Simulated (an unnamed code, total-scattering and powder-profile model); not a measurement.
# Local structure from G(r)

The sample is crystalline Cr2CdAs2. G(r) = 4πr[ρ(r) − ρ₀] is calculated in real space: each pair gives a Gaussian of variance (Ui + Uj)(1 − δ₂/r² + Qbroad²r²) and weight bi bj/⟨b⟩², damped by exp(−(Qdamp r)²/2) and cut at Qmax. Settings: X-ray weights (bi = Z), Uiso Cd 0.0043, As 0.0043, Cr 0.0048 Å², Qmax 30 Å⁻¹, Qdamp 0.03 Å⁻¹, Qbroad 0.02 Å⁻¹, δ₂ 2 Å², r up to 15.0 Å.

r (Å), G (Å⁻²) and a bar:
```
     0.90      -0.69 ##########
     1.10      -0.83 #########
     1.20      -0.88 #########
     1.40      -1.04 #########
     1.50      -1.11 ########
     1.70      -1.25 ########
     1.80      -1.37 ########
     2.00      -1.55 #######
     2.20      -1.49 #######
     2.30       1.08 ###############
     2.50       0.99 ###############
     2.60      -1.51 #######
     2.80      -1.88 ######
     3.00      -0.50 ##########
     3.10       4.25 ########################
     3.30       3.82 #######################
     3.40      -1.84 ######
     3.60      -0.93 #########
     3.70      -0.35 ###########
     3.90      -2.15 #####
     4.10       1.43 ################
     4.20       3.53 ######################
     4.40      -2.77 ###
     4.50      -3.24 ##
     4.70      -0.80 #########
     4.80       2.27 ###################
     5.00      -2.53 ####
     5.20       1.07 ###############
     5.30       1.35 ################
     5.50       0.99 ###############
     5.60       2.90 ####################
     5.80       1.28 ################
     6.00       0.45 #############
     6.10      -2.63 ####
     6.30      -0.79 #########
     6.40       0.72 ##############
     6.60       0.90 ##############
     6.70       4.17 ########################
     6.90       0.03 ############
     7.10      -3.34 ##
     7.20      -3.29 ##
     7.40      -1.25 ########
     7.50       0.58 #############
     7.70      -0.49 ##########
     7.90      -1.06 #########
     8.00      -1.87 ######
     8.20       4.27 #########################
     8.30       2.85 ####################
     8.50      -0.40 ##########
     8.60       1.26 ###############
     8.80       0.59 #############
     9.00       1.38 ################
     9.10      -1.80 ######
     9.30      -0.12 ###########
     9.40      -1.48 #######
     9.60       0.08 ############
     9.70       0.19 ############
     9.90      -2.22 #####
    10.10      -1.14 ########
    10.20      -3.89 
    10.40       1.40 ################
    10.50       5.91 #############################
    10.70       6.09 ##############################
    10.90      -3.86 
    11.00      -2.21 #####
    11.20       1.36 ################
    11.30       2.81 ####################
    11.50      -2.13 #####
    11.60      -1.08 ########
    11.80       0.94 ###############
```

**Question.** Assign the peaks at low r and give the coordination.

| maximum (Å) | G (Å⁻²) | heaviest pairs near it |
| --- | --- | --- |
| 2.40 | 3.6 | As–Cr 2.390 Å, 4 per As on average; As–As 2.507 Å, 1 per As on average |
| 3.20 | 9.7 | Cd–As 3.203 Å, 8 per Cd on average; Cd–Cr 3.196 Å, 8 per Cd on average |
| 3.70 | -0.3 | As–As 3.763 Å, 4 per As on average; Cd–As 3.593 Å, 2 per Cd on average |
| 4.18 | 3.6 | As–Cr 4.226 Å, 4 per As on average; Cd–Cd 4.168 Å, 4 per Cd on average; As–As 4.168 Å, 4 per As on average |

Weights bi bj/⟨b⟩² an atom pair: Cd–Cd 2.19, Cd–As 1.51, Cd–Cr 1.10, As–As 1.04, As–Cr 0.75, Cr–Cr 0.55.

Further pairs under 3.3 Å, not among the heaviest above: Cr–Cr 2.947 Å, 4 per Cr.

Below the shortest distance G follows −4πρ₀r with ρ₀ = 0.0594 Å⁻³, a slope of -0.746 Å⁻³. The cut at Qmax adds ripples of period 2π/Qmax = 0.21 Å.

The structure:

Space group I4/mmm (no. 139), a = 4.1681 Å, c = 9.6916 Å.

| site | atom | x | y | z |
| --- | --- | --- | --- | --- |
| 2a | Cd | 0 | 0 | 0 |
| 4e | As | 1/2 | 1/2 | 0.1293 |
| 4d | Cr | 1/2 | 0 | 1/4 |

The structure is made up (other elements in a known structure type) and was relaxed with DFT (PBEsol) in that symmetry; it need not be stable.

Cost of the run (unnamed code, cell relaxation, PBEsol, spin-polarised, Cr2CdAs2, 5 atoms, k-mesh 10×10×10, cutoff 420 eV): 2.1 min of wall time on 4 threads of Intel Xeon Platinum 8488C (Sapphire Rapids), shared host.

[Logs are printed without paths, hosts, clocks, repeated set-up lines and the standing remarks that a program may print on its own settings, such as how far it seeks lower states.]

[A formula made up here can match a known compound.]
